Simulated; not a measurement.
# 1T-MgF2 monolayer in a perpendicular field, part 2 of 4

Aim: how the 1T-MgF2 monolayer screens a field along its normal, and what the field does to its bands. A positive field points along +c.

Plane-wave DFT, PBE-D3(BJ), built-in PAW (the session's first sound run).

So far. Step 2 (Relaxation): The lattice constant a goes from 3.100 to 3.095 Å.

## Step 3: Single point, field 0, start network

A sawtooth potential applies the field, turning back in the middle of the vacuum. With the dipole correction the typed value is the field outside the slab. The induced dipole is small, so the SCF threshold is tight.

The cell differs from the one that the last finished run ended in (c 34.589 → 19.893 Å).

input.yaml

```yaml
crystal:
  lattice:
    - [3.0949034592, 0.0, 0.0]
    - [-1.5474517296, 2.6802650179, 0.0]
    - [0.0, 0.0, 19.8928449848]
  atoms:
    - { symbol: F, position: [0.6666666667, 0.3333333333, 0.4524239749] }
    - { symbol: Mg, position: [0.0, 0.0, 0.5] }
    - { symbol: F, position: [0.3333333333, 0.6666666667, 0.5475760251] }
kpoints:
  mp_grid: { grid: [18, 18, 1] }
  band_path:
    path: [[0, 0, 0], [0.5, 0, 0], [0.33333333, 0.33333333, 0], [0, 0, 0]]
    npoints: 16
hamiltonian:
  xc: pbe
  dispersion: d3bj
scf:
  occupations: { method: fermi_dirac, width: 0.02585 }
  convergence: { dr2_threshold: 1.0e-10 }
efield:
  axis: 3
  dipole_correction: true
  ramp_position: 0.97
  ramp_width: 0.06
  amplitude: 0
output:
  dos: { projected: true, e_range: [-6, 5] }
  bader: true
  write_potential: true
  write_density: true
  volumetric_format: npy
  elf: true
```

On the command line:

```console
> dft run input.yaml --threads 2 --pin off --max-ram 3072MiB --backend cpu --events-out ev --progress --plain --runs-dir out
```

Numbers of over 12 decimals in the logs are rounded to 6 here.

The log of the run:

```text
[...]
Crystal: 3 atoms, lattice volume = 165.014 Å³
Basis set: ecut = 420 eV, 3187 PW (Γ)
Bands: 16, of which v1, the nominal top of the filled ones, is band 12 counted from 1 (11 counted from 0)
Symmetry: 6 space group operations
k-points: 37 of 324 (time reversal used)
[...]
SCF iter   1: F=—  HF=-3545.481598 eV  |F-HF|=—  |Δ(HF+E_count)|=         —  Δρ=7.32e-4  dr2=2.14e-3  ethr=1.77e-3  p=0.000 e·Å  D=9.98e-14 V/Å  ΔV_dip=-0.00 eV  dr2_dipole=1.33e-10  V_vac-E_F(+/−)=5.64/5.64 eV  ⟨swp⟩=7.4  Hψ=3644  notcnv=0
efield: sawtooth ramp at fractional position 0.9700 (set: `efield.ramp_position`, or a place that a band, a saddle search or an elastic batch's reference lends), width 0.0600; the density the first Hamiltonian is built on has a dipole p = 0.000 e·Å; the dipole correction subtracts the counter field D = 9.98e-14 V/Å, which shifts the + side's vacuum level by -0.00 eV against the − side's; the planar-averaged density in the ramp window peaks in size at 6.2e-6 e/Å³
[...]
SCF iter   2: F=—  HF=-3545.482338 eV  |F-HF|=—  |Δ(HF+E_count)|=   7.40e-4  Δρ=4.47e-4  dr2=3.55e-4  ethr=8.92e-6  p=-0.000 e·Å  D=-8.54e-6 V/Å  ΔV_dip=0.00 eV  dr2_dipole=1.66e-10  V_vac-E_F(+/−)=5.83/5.83 eV  ⟨swp⟩=3.4  Hψ=1665  notcnv=0
[...]
SCF iter   9: F=-3545.482344 eV  HF=-3545.482344 eV  |F-HF|=3.18e-12  |Δ(HF+E_count)|=  5.09e-11  Δρ=7.13e-8  dr2=4.32e-12  ethr=1.00e-12  p=-0.000 e·Å  D=-7.00e-8 V/Å  ΔV_dip=0.00 eV  dr2_dipole=3.74e-14  V_vac-E_F(+/−)=5.98/5.98 eV  ⟨swp⟩=4.8  Hψ=1880  notcnv=0
SCF 1 converged in 9 iterations: F = -3545.482344 eV  dr2 = 4.32e-12
[...]
NSCF: frozen V_eff on 49 k-points
efield: sawtooth ramp at fractional position 0.9700 (kept from the solve that this one continues, or follows in the run), width 0.0600; the density the first Hamiltonian is built on has a dipole p = -0.000 e·Å; the dipole correction subtracts the counter field D = -7.00e-8 V/Å, which shifts the + side's vacuum level by +0.00 eV against the − side's; the planar-averaged density in the ramp window peaks in size at 7.1e-7 e/Å³
WARN: The output density's exchange-correlation potential varies sharply where the density is thin. Do not read a vacuum level from v_tot or v_xc, or from such a field of the output density. On a cell that repeats whose density bears no net charge and no dipole along the vacuum's axis use v_es (v_loc + v_h of the components); under efield.dipole_correction with no amplitude use v_es + v_field, which holds any externa [...]
SCF converged after 9 iterations
Free energy (F): -3545.482344 eV
[...]
Internal energy: -3545.482344 eV  (E = F + TS)
E sigma→0 (E₀):  -3545.482344 eV
Fermi energy:    -3.617418 eV
Dipole field:    D = 0.000000 V/Å  (p = 0.000000 e·Å, saw-weighted, corrected)
Work function:   Φ+ = 5.9759 eV   Φ− = 5.9758 eV
Levels:          The Fermi level and band energies are counted from a zero that moves with the ramp; work functions are not
[...]
--- Band table (eV; the first three rows and the last of 37) ---
  k-point 0: bands = [... 8 lower, -8.4390, -7.8023, -7.8023, -7.6596, 0.0800, 1.6074, 2.3185, 3.0439]
  k-point 1: bands = [... 8 lower, -8.4503, -7.8513, -7.8082, -7.6188, 0.1855, 1.6701, 2.3842, 3.1106]
  k-point 2: bands = [... 8 lower, -8.4823, -7.9777, -7.8251, -7.5369, 0.4878, 1.8573, 2.5811, 3.3096]
  k-point 36: bands = [... 8 lower, -9.5762, -8.4702, -7.6868, -7.6868, 6.2176, 6.7428, 6.7428, 7.0509]
--- Bader charges: 3 sites ---
  site symbol  charge [e]  shift [e]
     0      F     -0.8854     0.0025
     1     Mg      1.7708     0.0051
     2      F     -0.8854     0.0025
  estimated error of the sums over rays = 3.0e-4 e
```

It took 14 s on 2 threads of AMD EPYC 7B13 (Zen 3), shared host; peak memory 0.52 GiB.

The column dr2 measures how far the density is from self-consistency, as an energy; F and HF (Harris–Foulkes) agree once it is small.

Numbers from this step:

| Quantity | Value |
| --- | --- |
| dipole along the normal | 1.97e-7 e·Å |
| gap along the path | 7.498 eV |
| smallest direct gap along the path | 7.740 eV |
| ionisation energy, upper face | 9.776 eV |
| electron affinity, upper face | 2.278 eV |
| gap, the smaller of path and mesh | 7.498 eV |

Running mean over a fixed 2.5 Å (it still follows the layers) of the planar mean; the ramp of the sawtooth is left out. The electron's electrostatic potential energy less the Fermi level by z:

z (Å), electron's electrostatic potential energy less the Fermi level (eV) and a bar from the least value:
```
     2.80       5.98 ##############################
     3.24       5.98 ##############################
     3.54       5.98 ##############################
     3.98       5.98 ##############################
     4.27       5.98 ##############################
     4.72       5.98 ##############################
     5.16       5.98 ##############################
     5.45       5.98 ##############################
     5.89       5.97 ##############################
     6.34       5.97 ##############################
     6.63       5.94 ##############################
     7.07       5.81 ##############################
     7.37       5.34 #############################
     7.81       3.64 #########################
     8.25       1.35 ###################
     8.55      -0.44 ###############
     8.99      -3.41 ########
     9.43      -5.75 ###
     9.73      -6.92 
    10.17      -6.92 
    10.46      -5.75 ###
    10.90      -3.41 ########
    11.35      -0.44 ###############
    11.64       1.35 ###################
    12.08       3.64 #########################
    12.53       5.34 #############################
    12.82       5.81 ##############################
    13.26       5.94 ##############################
    13.56       5.97 ##############################
    14.00       5.97 ##############################
    14.44       5.98 ##############################
    14.74       5.98 ##############################
    15.18       5.98 ##############################
    15.62       5.98 ##############################
    15.91       5.98 ##############################
    16.36       5.98 ##############################
    16.65       5.98 ##############################
    17.09       5.98 ##############################
```

The density of states has structure finer than the step of the table below, so its rows give means over 0.5 eV, whole bins alone (the curve runs from -6 to 5 eV). Peaks (eV: height): -5.97: 16.3, -5.17: 5.79, -4.54: 13.0, -4.37: 19.5, -3.82: 17.2.

The density of states by energy, zero at the Fermi level of the run, which the smearing sets inside the gap; means over each step:

| energy (eV) | density of states (states/eV a cell) |
| --- | --- |
| -5.5 | 2.35 |
| -5.0 | 2.84 |
| -4.5 | 6.89 |
| -4.0 | 4.90 |
| -3.5 | 0 |
| -3.0 | 0 |
| -2.5 | 0 |
| -2.0 | 0 |
| -1.5 | 0 |
| -1.0 | 0 |
| -0.5 | 0 |
| 0.0 | 0 |
| 0.5 | 0 |
| 1.0 | 0 |
| 1.5 | 0 |
| 2.0 | 0 |
| 2.5 | 0 |
| 3.0 | 0 |
| 3.5 | 0.0100 |
| 4.0 | 0.225 |
| 4.5 | 0.250 |

Projected DOS per atom over height of the atomic layer and energy from the Fermi level. Layers: F Mg F from below.

Values in states/eV, 22 rows by 3 columns, each cell a mean:
```
0.02 0.18 0.02
0.02 0.17 0.02
0.01 0.08 0.01
0.00 0.00 0.00
0.00 0.00 0.00
0.00 0.00 0.00
0.00 0.00 0.00
0.00 0.00 0.00
0.00 0.00 0.00
0.00 0.00 0.00
0.00 0.00 0.00
0.00 0.00 0.00
0.00 0.00 0.00
0.00 0.00 0.00
0.00 0.00 0.00
0.00 0.00 0.00
0.00 0.00 0.00
1.73 0.00 1.73
2.91 0.01 2.91
1.71 0.01 1.71
1.55 0.01 1.55
2.28 0.08 2.28
```
Columns: height of the atomic layer (Å) from 9 to 10.9; rows upwards: energy from the Fermi level (eV) from -5.96 to 4.93.

Electronic bands along the path, in eV, zero at the Fermi level of the run, which the smearing sets inside the gap:

| point | band 9 | band 10 | band 11 | band 12 | band 13 | band 14 | band 15 | band 16 |
| --- | --- | --- | --- | --- | --- | --- | --- | --- |
| Γ | -4.82 | -4.18 | -4.18 | -4.04 | 3.70 | 5.22 | 5.94 | 6.66 |
| halfway | -5.00 | -4.64 | -4.29 | -3.81 | 5.49 | 6.46 | 7.26 | 7.98 |
| M | -5.16 | -4.39 | -4.32 | -4.07 | 8.79 | 9.09 | 9.71 | 9.94 |
| halfway | -5.51 | -4.64 | -4.21 | -4.02 | 9.34 | 9.37 | 9.99 | 10.36 |
| K | -5.96 | -4.85 | -4.07 | -4.07 | 9.84 | 10.36 | 10.36 | 10.67 |
| halfway | -5.22 | -4.53 | -4.40 | -3.80 | 6.00 | 6.87 | 7.69 | 8.41 |
| Γ | -4.82 | -4.18 | -4.18 | -4.04 | 3.70 | 5.22 | 5.94 | 6.66 |

The electronic bands as a text plot (rows in eV, shown from -6.6 to 6.7 only):

```
    6.4 |+  ++++ +++ +                             +  +++++++   +
    5.8 |+++   ++   +                               ++   +++ ++++
    5.3 |++++++  +++                                  +++   +++++
    4.7 |      ++                                        +
    4.2 |   +++                                           +++
    3.6 |+++                                                 ++++
    3.1 |
    2.5 |
    2.0 |
    1.4 |
    0.8 |
    0.3 |
   -0.3 |
   -0.8 |
   -1.4 |
   -1.9 |
   -2.5 |
   -3.0 |
   -3.6 |       ******                           *********
   -4.1 |****************************************   *************
   -4.7 |*****************     **********************************
   -5.2 |   ************************            *************
   -5.8 |********************************************************
   -6.3 |            *******************************
         Γ                   M           K                      Γ
```

ELF in the ca plane at fractional y = 0.000, with atoms of Mg within 0.2 Å of it. It is the smooth field of the valence electrons, not physical close to the nuclei.

Ten even steps from '0' (0.00) to '9' (0.62), each cell a mean:
```
00000000000000000000005554000000000000000000
00000000000000000001211321121000000000000000
00000000000000000024773014774100000000000000
00000000000000000136996127996310000000000000
00000000000000000136895116985200000000000000
00000000000000000013541001442100000000000000
00000000000000000000003552000000000000000000
00000000000000000000006445000000000000000000
```
Columns run along c (16.0 Å, from fractional 0.07 to 0.88 of the cell), rows up along a (3.1 Å). Atoms in or near the plane, at fractional coordinates: Mg at (0.50, 0.00).

Electrostatic potential energy in the ca plane at fractional y = 0.000, with atoms of Mg within 0.2 Å of it. With pseudopotentials it is smooth inside the atoms' cores, unlike the true potential.

Ten even steps from '0' (-23 eV) to '9' (2 eV), each cell a mean:
```
99999999999999999998740000579999999999999999
99999999999999999999863114789999999999999999
99999999999999999999887667899999999999999999
99999999999999999999988888899999999999999999
99999999999999999999987777899999999999999999
99999999999999999999875446789999999999999999
99999999999999999999851001689999999999999999
99999999999999999998740000479999999999999999
```
Columns run along c (16.0 Å, from fractional 0.07 to 0.88 of the cell; values clipped at the 3rd and 97th percentile), rows up along a (3.1 Å). Atoms in or near the plane, at fractional coordinates: Mg at (0.50, 0.00).

Valence density in the ca plane at fractional y = 0.000, with atoms of Mg within 0.2 Å of it. It is the smooth field of the valence electrons, not physical close to the nuclei.

Ten steps, logarithmic in the rise over the least value, from '0' (0 e/Å³) to '9' (22 e/Å³), each cell a mean:
```
00000000000000000000005884000000000000000000
00000000000000000000001331000000000000000000
00000000000000000000111111110000000000000000
00000000000000000000121111210000000000000000
00000000000000000000111111110000000000000000
00000000000000000000011111100000000000000000
00000000000000000000003663000000000000000000
00000000000000000000016996000000000000000000
```
Columns run along c (16.0 Å, from fractional 0.07 to 0.88 of the cell), rows up along a (3.1 Å). Atoms in or near the plane, at fractional coordinates: Mg at (0.50, 0.00).

The gap is 7.50 eV, with the valence edge 9.78 eV and the conduction edge 2.28 eV under the upper vacuum level.

## Step 4: Atoms held, field 0.1 V/Å

input.yaml: that of step 3 with these lines changed.

```diff
@@ -23,8 +23,6 @@
   dipole_correction: true
-  ramp_position: 0.97
-  ramp_width: 0.06
-  amplitude: 0
+  ramp_position: 0.913
+  ramp_width: 0.1739
+  amplitude: 0.1
 output:
-  dos: { projected: true, e_range: [-6, 5] }
-  bader: true
   write_potential: true
@@ -32,2 +30 @@
   volumetric_format: npy
-  elf: true
```

The log of the run:

```text
[...]
Crystal: 3 atoms, lattice volume = 165.014 Å³
Basis set: ecut = 420 eV, 3187 PW (Γ)
Bands: 16, of which v1, the nominal top of the filled ones, is band 12 counted from 1 (11 counted from 0)
Symmetry: 6 space group operations
k-points: 37 of 324 (time reversal used)
[...]
--- Band table (eV; the first three rows and the last of 37) ---
  k-point 0: bands = [... 8 lower, -8.4417, -7.7999, -7.7999, -7.6588, 0.0718, 1.5629, 2.1578, 3.0759]
  k-point 1: bands = [... 8 lower, -8.4530, -7.8491, -7.8058, -7.6180, 0.1769, 1.6265, 2.2231, 3.1418]
  k-point 2: bands = [... 8 lower, -8.4849, -7.9756, -7.8228, -7.5362, 0.4778, 1.8164, 2.4185, 3.3388]
  k-point 36: bands = [... 8 lower, -9.5578, -8.4691, -7.7076, -7.6650, 6.2088, 6.6905, 6.7882, 7.0530]
[key lines of the parts left out:]
SCF converged after 10 iterations
Free energy (F): -3545.482816 eV
Fermi energy:    -3.621142 eV
Dipole field:    D = 0.010363 V/Å  (p = 0.009450 e·Å, saw-weighted, corrected)
```

It took 7.3 s on 2 threads; peak memory 0.49 GiB; 14 s of CPU time.

The dipole is 0.00945 e·Å, and the gap 7.489 eV.

## Step 5: Atoms held, field -0.1 V/Å

input.yaml: that of step 4 with these lines changed.

```diff
@@ -25,3 +25,3 @@
   ramp_width: 0.1739
-  amplitude: 0.1
+  amplitude: -0.1
 output:
```

The log of the run:

```text
[...]
Crystal: 3 atoms, lattice volume = 165.014 Å³
Basis set: ecut = 420 eV, 3187 PW (Γ)
Bands: 16, of which v1, the nominal top of the filled ones, is band 12 counted from 1 (11 counted from 0)
Symmetry: 6 space group operations
k-points: 37 of 324 (time reversal used)
[...]
--- Band table (eV; the first three rows and the last of 37) ---
  k-point 0: bands = [... 8 lower, -8.4419, -7.8001, -7.8001, -7.6589, 0.0716, 1.5628, 2.1580, 3.0760]
  k-point 1: bands = [... 8 lower, -8.4531, -7.8493, -7.8060, -7.6181, 0.1767, 1.6264, 2.2232, 3.1419]
  k-point 2: bands = [... 8 lower, -8.4851, -7.9758, -7.8230, -7.5363, 0.4777, 1.8162, 2.4186, 3.3389]
  k-point 36: bands = [... 8 lower, -9.5580, -8.4693, -7.7078, -7.6652, 6.2086, 6.6903, 6.7880, 7.0529]
[key lines of the parts left out:]
SCF converged after 10 iterations
Free energy (F): -3545.482816 eV
Fermi energy:    -3.621320 eV
Dipole field:    D = -0.010363 V/Å  (p = -0.009450 e·Å, saw-weighted, corrected)
```

Elapsed: 6.8 s, on 2 threads; peak memory 0.49 GiB; 13 s of CPU time.

The dipole is -0.00945 e·Å, and the gap 7.489 eV.

## Step 6: Single point, field 0.2 V/Å

input.yaml: that of step 5 with these lines changed.

```diff
@@ -25,3 +25,3 @@
   ramp_width: 0.1739
-  amplitude: -0.1
+  amplitude: 0.2
 output:
```

The log of the run:

```text
[...]
Crystal: 3 atoms, lattice volume = 165.014 Å³
Basis set: ecut = 420 eV, 3187 PW (Γ)
Bands: 16, of which v1, the nominal top of the filled ones, is band 12 counted from 1 (11 counted from 0)
Symmetry: 6 space group operations
k-points: 37 of 324 (time reversal used)
[...]
--- Band table (eV; the first three rows and the last of 37) ---
  k-point 0: bands = [... 8 lower, -8.4498, -7.7930, -7.7930, -7.6564, 0.0459, 1.3878, 1.9055, 2.9637]
  k-point 1: bands = [... 8 lower, -8.4610, -7.8426, -7.7990, -7.6156, 0.1497, 1.4538, 1.9697, 3.0304]
  k-point 2: bands = [... 8 lower, -8.4928, -7.9695, -7.8161, -7.5340, 0.4466, 1.6514, 2.1615, 3.2293]
  k-point 36: bands = [... 8 lower, -9.5414, -8.4659, -7.7274, -7.6423, 6.1826, 6.6309, 6.8263, 7.0582]
[key lines of the parts left out:]
SCF converged after 10 iterations
Free energy (F): -3545.484234 eV
Fermi energy:    -3.632934 eV
Dipole field:    D = 0.020729 V/Å  (p = 0.018903 e·Å, saw-weighted, corrected)
```

The job ended after 6.9 s (2 threads; peak memory 0.49 GiB).

The dipole is 0.0189 e·Å, and the gap 7.461 eV.

## Step 7: Single point, field -0.2 V/Å

input.yaml: that of step 6 with these lines changed.

```diff
@@ -25,3 +25,3 @@
   ramp_width: 0.1739
-  amplitude: 0.2
+  amplitude: -0.2
 output:
```

The log of the run:

```text
[...]
Crystal: 3 atoms, lattice volume = 165.014 Å³
Basis set: ecut = 420 eV, 3187 PW (Γ)
Bands: 16, of which v1, the nominal top of the filled ones, is band 12 counted from 1 (11 counted from 0)
Symmetry: 6 space group operations
k-points: 37 of 324 (time reversal used)
[...]
--- Band table (eV; the first three rows and the last of 37) ---
  k-point 0: bands = [... 8 lower, -8.4502, -7.7934, -7.7934, -7.6567, 0.0456, 1.3876, 1.9055, 2.9638]
  k-point 1: bands = [... 8 lower, -8.4614, -7.8430, -7.7993, -7.6159, 0.1493, 1.4536, 1.9698, 3.0306]
  k-point 2: bands = [... 8 lower, -8.4931, -7.9698, -7.8165, -7.5344, 0.4462, 1.6512, 2.1616, 3.2295]
  k-point 36: bands = [... 8 lower, -9.5418, -8.4663, -7.7277, -7.6427, 6.1823, 6.6306, 6.8260, 7.0579]
[key lines of the parts left out:]
SCF converged after 10 iterations
Free energy (F): -3545.484234 eV
Fermi energy:    -3.633290 eV
Dipole field:    D = -0.020729 V/Å  (p = -0.018903 e·Å, saw-weighted, corrected)
```

The job ended after 6.6 s (2 threads; peak memory 0.49 GiB; 13 s of CPU time).

The dipole is -0.0189 e·Å, and the gap 7.461 eV.

## Step 8: Atoms held, field 0.35 V/Å

input.yaml: that of step 7 with these lines changed.

```diff
@@ -23,6 +23,8 @@
   dipole_correction: true
-  ramp_position: 0.913
-  ramp_width: 0.1739
-  amplitude: -0.2
+  ramp_position: 0.8836
+  ramp_width: 0.2328
+  amplitude: 0.35
 output:
+  dos: { projected: true, e_range: [-6, 5] }
+  bader: true
   write_potential: true
@@ -30 +32,2 @@
   volumetric_format: npy
+  elf: true
```

The log of the run:

```text
[...]
Crystal: 3 atoms, lattice volume = 165.014 Å³
Basis set: ecut = 420 eV, 3187 PW (Γ)
Bands: 16, of which v1, the nominal top of the filled ones, is band 12 counted from 1 (11 counted from 0)
Symmetry: 6 space group operations
k-points: 37 of 324 (time reversal used)
[...]
k-point 2: bands = [... 8 lower, -8.5141, -7.9536, -7.7990, -7.5286, 0.3493, 1.2119, 1.9882, 3.0744]
  k-point 36: bands = [... 8 lower, -9.5210, -8.4578, -7.7553, -7.6073, 6.1121, 6.5246, 6.8648, 7.0631]
--- Bader charges: 3 sites ---
  site symbol  charge [e]  shift [e]
     0      F     -0.8891     0.0025
     1     Mg      1.7708     0.0051
     2      F     -0.8817     0.0026
  estimated error of the sums over rays = 3.1e-4 e
[key lines of the parts left out:]
SCF converged after 10 iterations
Free energy (F): -3545.488133 eV
Fermi energy:    -3.669836 eV
Dipole field:    D = 0.036288 V/Å  (p = 0.033092 e·Å, saw-weighted, corrected)
```

Run time: 14 s. Hardware: 2 threads; peak memory 0.5 GiB; 27 s of CPU time.

The dipole is 0.0331 e·Å, and the gap 7.376 eV.

(Part 2 of 4 ends here.)

[Logs are printed without paths, hosts, clocks, repeated set-up lines and the standing remarks that a program may print on its own settings, such as how far it seeks lower states.]

[Hosts, paths, dates, database ids (printed as entryN), source tags and the programs' standing remarks are cut or masked in the printed files.]

[Maps of the electrostatic potential energy from the program leave out the sawtooth potential of an applied field or a dipole correction, so their vacuum need not be flat; planar profiles and work functions include it.]
